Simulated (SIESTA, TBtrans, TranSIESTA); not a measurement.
# Transport through 11 atomic layers of CdS(001), S-terminated, between Au(100) leads (relaxed at zero bias, lead layers held), part 2 of 4

Which level of theory is enough for the transmission of 11 atomic layers of CdS(001), S-terminated, between Au(100) leads (relaxed at zero bias, lead layers held)? The current runs along the third cell vector; the first and last atoms are layers of the leads.

SIESTA 5.4.2, TranSIESTA 5.4.2 and TBtrans 5.4.2; PBE, numerical atomic orbitals (DZP), PseudoDojo norm-conserving files converted to PSML; other levels are named step by step (the session's first sound run).

So far. Step 2 (Relaxing the channel): The path lists 8 of the run's 9 geometries; the energy of the last one is missing from the table. From the first geometry to the last the energy changes by -1.04 eV. Step 3 (One principal layer of the lead): SIESTA lists orbital radii in bohr. The longest on the lead's atoms, 6.13 bohr, is 3.24 Å, so two such orbitals overlap up to 6.49 Å; the nearest atoms of layers two apart are 10.63 Å apart.

### Step 4. The junction at zero bias

This step: PBE, numerical atomic orbitals (DZP), PseudoDojo norm-conserving files converted to PSML; open system by non-equilibrium Green functions (TranSIESTA 5.4.2).

System of this step: 11 atomic layers of CdS(001), S-terminated, between Au(100) leads as built, then relaxed. The cell holds 37 atoms: 26 Au, 6 S and 5 Cd. Cell: a = 4.170 Å, b = 4.170 Å, c = 42.689 Å, α = 90.0°, β = 90.0°, γ = 90.0°. Regions: left electrode layer, 8 atoms (8 Au); scattering region, 21 atoms (10 Au, 6 S and 5 Cd); right electrode layer, 8 atoms (8 Au). The structure's axis is c.

Now the junction itself. A periodic cycle gives a start, then the density is found from Green functions with open boundaries, summed on a complex contour that starts below the deepest valence shell.

The input, DEV.fdf:

```
SystemLabel DEV
NumberOfAtoms 37
NumberOfSpecies 3
%block ChemicalSpeciesLabel
  1 79 Au
  2 16 S
  3 48 Cd
%endblock ChemicalSpeciesLabel
LatticeConstant 1.0 Ang
%block LatticeVectors
  4.170000 0.000000 0.000000
  0.000000 4.170000 0.000000
  0.000000 0.000000 42.688548
%endblock LatticeVectors
AtomicCoordinatesFormat Ang
%block AtomicCoordinatesAndAtomicSpecies
  0.000000 0.000000 1.042500 1
  2.085000 2.085000 1.042500 1
  2.085000 0.000000 3.127500 1
  0.000000 2.085000 3.127500 1
  0.000000 0.000000 5.212500 1
  2.085000 2.085000 5.212500 1
  2.085000 0.000000 7.297500 1
  0.000000 2.085000 7.297500 1
  0.000000 -0.000000 9.315705 1
  2.085000 2.085000 9.306811 1
  2.085000 0.000000 11.224932 1
  0.000000 2.085000 11.410856 1
  0.000000 0.000000 13.040058 2
  2.085000 -0.000000 14.509921 3
  2.085000 2.085000 15.948758 2
  0.000000 2.085000 17.394057 3
  0.000000 0.000000 18.842870 2
  2.085000 0.000000 20.302286 3
  2.085000 2.085000 21.761109 2
  -0.000000 2.085000 23.210321 3
  -0.000000 -0.000000 24.655261 2
  2.085000 0.000000 26.098047 3
  2.085000 2.085000 27.572979 2
  2.085000 0.000000 29.407642 1
  0.000000 2.085000 29.213311 1
  -0.000000 0.000000 31.347701 1
  2.085000 2.085000 31.335503 1
  2.085000 -0.000000 33.365345 1
  -0.000000 2.085000 33.369387 1
  0.000000 0.000000 35.391048 1
  2.085000 2.085000 35.391048 1
  2.085000 0.000000 37.476048 1
  0.000000 2.085000 37.476048 1
  0.000000 0.000000 39.561048 1
  2.085000 2.085000 39.561048 1
  2.085000 0.000000 41.646048 1
  0.000000 2.085000 41.646048 1
%endblock AtomicCoordinatesAndAtomicSpecies
XC.Functional GGA
XC.Authors PBE
PAO.BasisSize DZP
PAO.EnergyShift 0.01 Ry
PAO.SplitNorm 0.15
Mesh.Cutoff 300 Ry
ElectronicTemperature 300 K
Spin non-polarized
MaxSCFIterations 200
SCF.MustConverge true
SCF.DM.Tolerance 0.002
SCF.H.Tolerance 0.03 eV
TS.SCF.DM.Tolerance 0.0001
TS.SCF.H.Tolerance 2.205e-04 Ry
SCF.Mixer.Method Pulay
SCF.Mixer.Weight 0.05
SCF.Mixer.History 10
WriteMullikenPop 1
%block kgrid.MonkhorstPack
  6 0 0 0.0
  0 6 0 0.0
  0 0 2 0.0
%endblock kgrid.MonkhorstPack
%block TS.Elecs
  Left
  Right
%endblock TS.Elecs
%block TS.Elec.Left
  HS ELEC.TSHS
  DM-init bulk
  chemical-potential Left
  semi-inf-direction -A3
  electrode-position 1
  bulk true
  Eta 0.0001 eV
  Out-of-core true
  tbt.Out-of-core false
%endblock TS.Elec.Left
%block TS.Elec.Right
  HS ELEC.TSHS
  DM-init bulk
  chemical-potential Right
  semi-inf-direction +A3
  electrode-position end -1
  bulk true
  Eta 0.0001 eV
  Out-of-core true
  tbt.Out-of-core false
%endblock TS.Elec.Right
%block TS.ChemPots
  Left
  Right
%endblock TS.ChemPots
%block TS.ChemPot.Left
  mu V/2
  contour.eq
    begin
      C-Left
      T-Left
    end
%endblock TS.ChemPot.Left
%block TS.Contour.C-Left
  part circle
  from -130.0 eV + V/2 to -10 kT + V/2
  points 40
  method g-legendre
%endblock TS.Contour.C-Left
%block TS.Contour.T-Left
  part tail
  from prev to inf
  points 10
  method g-fermi
%endblock TS.Contour.T-Left
%block TS.ChemPot.Right
  mu -V/2
  contour.eq
    begin
      C-Right
      T-Right
    end
%endblock TS.ChemPot.Right
%block TS.Contour.C-Right
  part circle
  from -130.0 eV - V/2 to -10 kT - V/2
  points 40
  method g-legendre
%endblock TS.Contour.C-Right
%block TS.Contour.T-Right
  part tail
  from prev to inf
  points 10
  method g-fermi
%endblock TS.Contour.T-Right
TS.Elecs.Neglect.Principal true
TS.Contours.Eq.Pole 2.5 eV
%block TS.Contours.nEq
  neq
%endblock TS.Contours.nEq
%block TS.Contour.nEq.neq
  part line
  from -|V|/2 - 5 kT to |V|/2 + 5 kT
  delta 0.02 eV
  method mid-rule
%endblock TS.Contour.nEq.neq
Diag.ParallelOverK true
SaveElectrostaticPotential true
DM.UseSaveDM true
SolutionMethod transiesta
TS.Voltage 0 eV
TS.SCF.dQ.Converge false
TS.Contours.nEq.Eta 0.005 eV
```

Command:

```
OMP_NUM_THREADS=1 mpirun -n 4 siesta DEV.fdf > dzp.scf0.out
```

What it wrote:

```text
[set-up: chosen lines alone; mixer, timer, moment and ruler lines and repeats of a warning are left out throughout]
                           *  WELCOME TO SIESTA  *
reinit: Reading from file DEV.fdf
reinit: System Label: DEV
Semicore shell(s) with  8 electrons included in the valence for Au
Semicore shell(s) with  8 electrons included in the valence for Cd
# WARNING: This information might be incomplete!
siesta: System type = bulk
initatomlists: Number of atoms, orbitals, and projectors:     37   667   848
redata: Spin configuration                          = none
redata: Mesh Cutoff                                 =   300.0000 Ry
redata: Max. number of SCF Iter                     =      200
Total number of electrons:   630.000000
siesta: k-grid: Number of k-points = 46
Electrode: Left has very few k-points in the semi-infinite direction, at least 20 is recommended.
ts: Voltage                                         =    0.0000 Volts
ts: Electronic temperature                          =  300.000000 K
ts: Solution method                                 =    BTD
ts:           >> Electrodes <<
ts: >> Left
ts:   Semi-infinite direction for electrode         = negative wrt. E3
ts:   Chemical shift                                =    0.000000 eV
ts:   Electronic temperature                        =  300.000000 K
ts:   Bulk H, S in electrode region                 =    T
ts: >> Right
ts:   Semi-infinite direction for electrode         = positive wrt. E3
ts:   Chemical shift                                =    0.000000 eV
ts:   Electronic temperature                        =  300.000000 K
ts:   Bulk H, S in electrode region                 =    T
ts:            >> Residual contour <<
ts:    Number of poles                              =   16
ts:          >> Equilibrium contour <<
 Left principal cell is perfect!
 Right principal cell is perfect!
Attempting to read DM, EDM from TSDE file... Failed...
Attempting to read DM from file... Failed...
transiesta: Initialization run using siesta
InitMesh: MESH = 48 x 48 x 450 = 1036800
InitMesh: Mesh cutoff (required, used) =   300.000   307.117 Ry
[...]
iscf     Eharris(eV)        E_KS(eV)     FreeEng(eV)     dDmax    Ef(eV) dHmax(eV)
   scf:    1  -128625.272212  -129843.997296  -129844.024276  1.778437  0.114404278.589760
   scf:    2   -66998.279650  -111173.444899  -111173.490799  8.929776  6.199949**********
   scf:    3  -130547.595689  -130388.129767  -130388.156617  8.966146  0.169542 20.513805
   scf:    4  -130325.065361  -130378.616639  -130378.638193  0.220116  0.050100 59.812969
   scf:    5  -130423.599420  -130415.008986  -130415.033955  0.110727 -0.035607 25.964987
   scf:    6  -130440.633257  -130430.304461  -130430.320355  0.131893 -0.424664 42.726939
   scf:    7  -130369.970313  -130411.836324  -130411.863466  0.156970 -0.905482 96.131800
   scf:    8  -130479.798936  -130452.204594  -130452.227130  0.141082 -1.285622 49.743899
   scf:    9  -130458.204574  -130456.793874  -130456.821828  0.166373 -1.930464 49.809640
   scf:   10  -130471.871800  -130470.147869  -130470.172819  0.105828 -2.263018  3.853326
   scf:   11  -130470.271701  -130470.279695  -130470.304488  0.022364 -2.250870  6.033921
   scf:   12  -130469.715818  -130470.058267  -130470.082760  0.014227 -2.217986  9.804074
   scf:   13  -130470.584046  -130470.358943  -130470.383567  0.013905 -2.243067  6.299687
   scf:   14  -130470.553926  -130470.469767  -130470.494676  0.007554 -2.256195  4.139781
   scf:   15  -130470.477194  -130470.474828  -130470.499681  0.003808 -2.263812  3.965733
   scf:   16  -130470.482913  -130470.479189  -130470.504086  0.001564 -2.263478  3.877302
   scf:   17  -130470.556204  -130470.521145  -130470.546085  0.004946 -2.271162  2.679205
   scf:   18  -130470.574580  -130470.557553  -130470.582565  0.007799 -2.280245  0.695864
   scf:   19  -130470.561023  -130470.559644  -130470.584660  0.001458 -2.282779  0.311078
   scf:   20  -130470.560479  -130470.560301  -130470.585313  0.001160 -2.284926  0.027860
SCF Convergence by DM+H criterion
max |DM_out - DM_in|         :     0.0011601325
max |H_out - H_in|      (eV) :     0.0278603500
SCF cycle converged after 20 iterations
[...]
*  WELCOME TO TRANSIESTA  *
[...]
transiesta: Initializing bulk DM in electrodes.
[...]
transiesta: Charge distribution, target =    630.00000
Total charge                  [Q]  :    630.01854
Device                        [D]  :    324.87067
Left                          [E1] :   150.85302
Left                 / device [C1] :     1.13860
Right                         [E2] :   150.85302
Right                / device [C2] :     1.15626
Other                         [O]  :      1.14698
Excess charge                [dQ]  :  1.85406E-02
ts-q:         D        E1        C1        E2        C2         dQ
ts-q:   325.404   150.853     1.476   150.853     1.468  0.120E+01
[...]
iscf     Eharris(eV)        E_KS(eV)     FreeEng(eV)     dDmax    Ef(eV) dHmax(eV)
ts-scf:    1  -150028.994658  -150023.526520  -150023.526520  0.228129 -2.284926 16.310043
ts-q:   325.427   150.853     1.266   150.853     1.270  0.816E+00
[... further lines left out ...]
ts-q:   324.856   150.853     1.136   150.853     1.146 -0.900E-02
ts-scf:    8  -150012.710193  -150014.400573  -150014.400573  0.019392 -2.284926  1.409342
ts-q:   324.890   150.853     1.186   150.853     1.189  0.118E+00
ts-scf:    9  -150018.100006  -150016.282357  -150016.282357  0.022291 -2.284926  0.705879
ts-q:   324.828   150.853     1.098   150.853     1.110 -0.111E+00
ts-scf:   10  -150009.894367  -150013.158764  -150013.158764  0.038474 -2.284926  2.812851
ts-q:   324.833   150.853     1.106   150.853     1.116 -0.915E-01
ts-scf:   11  -150013.759532  -150013.465489  -150013.465489  0.002675 -2.284926  2.527564
ts-q:   324.851   150.853     1.153   150.853     1.160  0.171E-01
ts-scf:   12  -150017.211665  -150015.378046  -150015.378046  0.015727 -2.284926  0.716357
ts-q:   324.867   150.853     1.170   150.853     1.174  0.636E-01
ts-scf:   13  -150016.799731  -150016.092420  -150016.092420  0.006896 -2.284926  0.048327
ts-q:   324.875   150.853     1.177   150.853     1.179  0.843E-01
ts-scf:   14  -150016.635649  -150016.363732  -150016.363732  0.003628 -2.284926  0.253113
ts-q:   324.866   150.853     1.168   150.853     1.172  0.585E-01
ts-scf:   15  -150015.690302  -150016.029451  -150016.029451  0.004523 -2.284926  0.116828
ts-q:   324.869   150.853     1.172   150.853     1.175  0.691E-01
ts-scf:   16  -150016.316921  -150016.172979  -150016.172979  0.001814 -2.284926  0.040085
ts-q:   324.869   150.853     1.171   150.853     1.174  0.663E-01
ts-scf:   17  -150016.095944  -150016.134599  -150016.134599  0.000474 -2.284926  0.002192
ts-q:   324.869   150.853     1.171   150.853     1.174  0.666E-01
ts-scf:   18  -150016.127506  -150016.131042  -150016.131042  0.000200 -2.284926  0.003748
ts-q:   324.869   150.853     1.171   150.853     1.174  0.663E-01
ts-scf:   19  -150016.119642  -150016.125356  -150016.125356  0.000040 -2.284926  0.001570
SCF Convergence by DM+H criterion
max |DM_out - DM_in|         :     0.0000399204
max |H_out - H_in|      (eV) :     0.0015699707
     Q(TS) - Q(dev)          :     0.0662500067
SCF cycle converged after 19 iterations
[...]
siesta: E_KS(eV) =          -130470.5010
[...]
Max    2.074327    constrained
[...]
Max    2.074327    constrained
[...]
transiesta: Charge distribution, target =    630.00000
Total charge                  [Q]  :    630.06625
Device                        [D]  :    324.86890
Left                          [E1] :   150.85302
Left                 / device [C1] :     1.17067
Right                         [E2] :   150.85302
Right                / device [C2] :     1.17366
Other                         [O]  :      1.14698
Excess charge                [dQ]  :  6.62500E-02
[...]
siesta: Final energy (eV):
siesta:  Band Struct. =  -20511.406795
siesta:       Kinetic =   39074.853209
siesta:       Hartree =  197442.704017
siesta:         Edftu =       0.000000
siesta:       Eso     =       0.000000
siesta:    Ext. field =       0.000000
siesta:         Exch. =  -20941.164125
siesta:         Corr. =   -1296.538319
siesta:     Bulk bias =       0.000000
siesta:   Exch.-corr. =  -22237.702443
siesta:  Ion-electron = -437882.438682
siesta:       Ion-ion =   93132.082861
siesta:       Ekinion =       0.000000
siesta: D3 dispersion =       0.000000
siesta:         Total = -130470.501039
ts:         E-dN  =       0.000000
ts:     Band Stru =  -10327.307841
ts:       Kinetic =   20608.164656
ts:      Ion-elec = -438961.374447
ts:         Total = -150016.125356
siesta:         Fermi =      -2.284926
[...]
WARNING: BASIS_ENTHALPY and BASIS_HARRIS_ENTHALPY files are deprecated. They will be removed in future releases.
[...]
Job completed
Job completed
```

Run time: 8.1 min. Hardware: 4 MPI ranks of Arm Neoverse V2, shared host; peak memory 1.3 GiB.

Numbers from this step:

```
orbitals                         : 667
excess charge of the open region : 0.0663 e
```

The open region is not held to a fixed charge; it ends 0.066 electron over neutrality, which can shift levels.

[end of part 2 of 4]

[Logs are printed without paths, hosts, clocks, repeated set-up lines and the standing remarks that a program may print on its own settings, such as how far it seeks lower states.]

[Hosts, paths, dates, database ids (printed as entryN), source tags and the programs' standing remarks are cut or masked in the printed files.]

[The hand estimate by Mott's formula is printed only where it lies within 25 % of the full integral.]
